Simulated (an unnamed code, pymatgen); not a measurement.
## Diffraction from Mg3ZnP with strain component xz (engineering shear)

Space group Pm-3m (no. 221), a = 4.8913 Å.

```
site  atom    x    y    z
  1b    Zn  1/2  1/2  1/2
  1a     P    0    0    0
  3c    Mg  1/2  1/2    0
```

A made-up structure: cell and coordinates come from a PBE relaxation of a made-up starting structure.

The pattern is calculated, not measured: kinematic powder X-ray diffraction, neutral independent atoms without anomalous dispersion, Lorentz-polarisation factor of an unpolarised beam without monochromator (pymatgen; no thermal factor).

Radiation: Co Kα (mean) X-rays, λ = 1.79026 Å; lines of intensity 0.5 or more. The frame has x along a, y in the ab plane and z along c*. The series: strain component xz (engineering shear), fractional coordinates held.

Lines within 0.002° are merged and each list is scaled to its strongest, cut at its first lines and, in the strained lists, at 1. Unstrained pattern:

| 2θ (°) | d (Å) | I | hkl |
| --- | --- | --- | --- |
| 21.090 | 4.8913 | 80.3 | 100 |
| 29.999 | 3.4586 | 97.8 | 110 |
| 36.960 | 2.8240 | 8.6 | 111 |
| 42.940 | 2.4456 | 100.0 | 200 |
| 48.311 | 2.1874 | 40.2 | 210 |
| 53.266 | 1.9968 | 37.9 | 211 |
| 62.346 | 1.7293 | 65.0 | 220 |
| 66.599 | 1.6304 | 19.1 | 221, 300 |
| 70.721 | 1.5467 | 16.0 | 310 |
| 74.741 | 1.4748 | 3.0 | 311 |
| 78.685 | 1.4120 | 22.1 | 222 |
| 82.575 | 1.3566 | 8.2 | 320 |
| 86.431 | 1.3072 | 19.3 | 321 |
| 94.113 | 1.2228 | 11.4 | 400 |
| 97.973 | 1.1863 | 11.5 | 322, 410 |
| 101.870 | 1.1529 | 11.7 | 411, 330 |
| 105.823 | 1.1221 | 1.6 | 331 |
| 109.856 | 1.0937 | 40.3 | 420 |
| 113.994 | 1.0674 | 10.5 | 421 |
| 118.269 | 1.0428 | 8.2 | 332 |

Strain +0.003: cell a = 4.8913 Å, b = 4.8913 Å, c = 4.8913 Å, α = 90.00°, β = 89.83°, γ = 90.00°; space group Cmmm.

| 2θ (°) | I | hkl |
| --- | --- | --- |
| 21.090 | 80.3 | 010, 100 |
| 29.953 | 16.4 | 101 |
| 29.999 | 65.2 | 110 |
| 30.045 | 16.2 | 1 0 -1 |
| 36.922 | 4.3 | 111 |
| 36.999 | 4.3 | 1 1 -1 |
| 42.940 | 100.0 | 020, 200 |
| 48.250 | 6.7 | 201 |
| 48.311 | 26.8 | 120, 210 |
| 48.373 | 6.7 | 2 0 -1 |
| 53.209 | 12.7 | 211 |
| 53.237 | 6.3 | 121 |
| 53.295 | 6.3 | 1 2 -1 |
| 53.323 | 12.6 | 2 1 -1 |
| 62.242 | 10.9 | 202 |
| 62.346 | 43.3 | 220 |
| 62.450 | 10.8 | 2 0 -2 |
| 66.499 | 2.6 | 212 |
| 66.549 | 5.1 | 221 |
| 66.599 | 3.8 | 030, 300 |
| 66.650 | 5.1 | 2 2 -1 |
| 66.700 | 2.5 | 2 1 -2 |
| 70.648 | 2.7 | 301 |
| 70.721 | 10.7 | 130, 310 |
| 70.794 | 2.7 | 3 0 -1 |
| 74.669 | 1.0 | 311 |

Strain +0.015: cell a = 4.8914 Å, b = 4.8913 Å, c = 4.8914 Å, α = 90.00°, β = 89.14°, γ = 90.00°; space group Cmmm.

```tsv
2θ (°)	I	hkl
21.090	100.0	010, 100
29.770	20.7	101
30.000	81.2	110
30.231	19.9	1 0 -1
36.771	5.4	111
37.154	5.3	1 1 -1
42.940	41.5	020
42.944	83.0	200
48.006	8.5	201
48.312	16.7	120
48.314	16.7	210
48.623	8.2	2 0 -1
52.982	16.0	211
53.124	7.9	121
53.411	7.8	1 2 -1
53.557	15.5	2 1 -1
61.830	13.8	202
62.348	54.0	220
62.870	13.2	2 0 -2
66.102	3.2	212
66.352	6.4	221
66.599	1.6	030
66.606	3.2	300
66.854	6.3	2 2 -1
67.106	3.1	2 1 -2
70.361	3.4	301
```

At strain +0.015, 200 at 42.940° hardly moves; 110 at 29.999° splits into 29.770° (101), 30.000° (110) and 30.231° (1 0 -1); 100 at 21.090° hardly moves; 220 at 62.346° splits into 61.830° (202), 62.348° (220) and 62.870° (2 0 -2). The symmetry falls from Pm-3m to Cmmm. A line shifts by Δ(2θ) = −2 tan θ Δd/d, more at high angle for equal Δd/d.

Q: Which strain, of the same component and sign, gives the pattern below?

```csv
2θ (°),I
21.090,80.3
29.877,16.5
29.999,65.2
30.122,16.1
36.859,4.3
37.063,4.3
42.940,100.0
48.148,6.8
48.311,26.8
48.477,6.6
53.114,12.7
53.190,6.3
53.343,6.3
53.420,12.5
62.069,11.0
62.346,43.3
62.624,10.7
66.333,2.6
```

The line 2 0 -2 stands at 62.450° for +0.003 and 62.870° for +0.015. Here it is at 62.624°, which interpolates to +0.0080. Strain +0.008; cell a = 4.8913 Å, b = 4.8913 Å, c = 4.8913 Å, α = 90.00°, β = 89.54°, γ = 90.00°.

Measured cost of this study's runs, whether or not they are used above (Mg3ZnP), all on 4 threads of Arm Neoverse V1, shared host:

| program | run | level | atoms | k-mesh | cutoff | runs | wall time |
| --- | --- | --- | --- | --- | --- | --- | --- |
| pymatgen | X-ray powder pattern | – | – | – | – | 4 | 1.4 to 1.5 s each |
| unnamed code | cell relaxation | PBE | 5 | 6×6×6 | 420 eV | 1 | 8.5 s |

[Logs are printed without paths, hosts, clocks, repeated set-up lines and the standing remarks that a program may print on its own settings, such as how far it seeks lower states.]

[A formula made up here can match a known compound.]
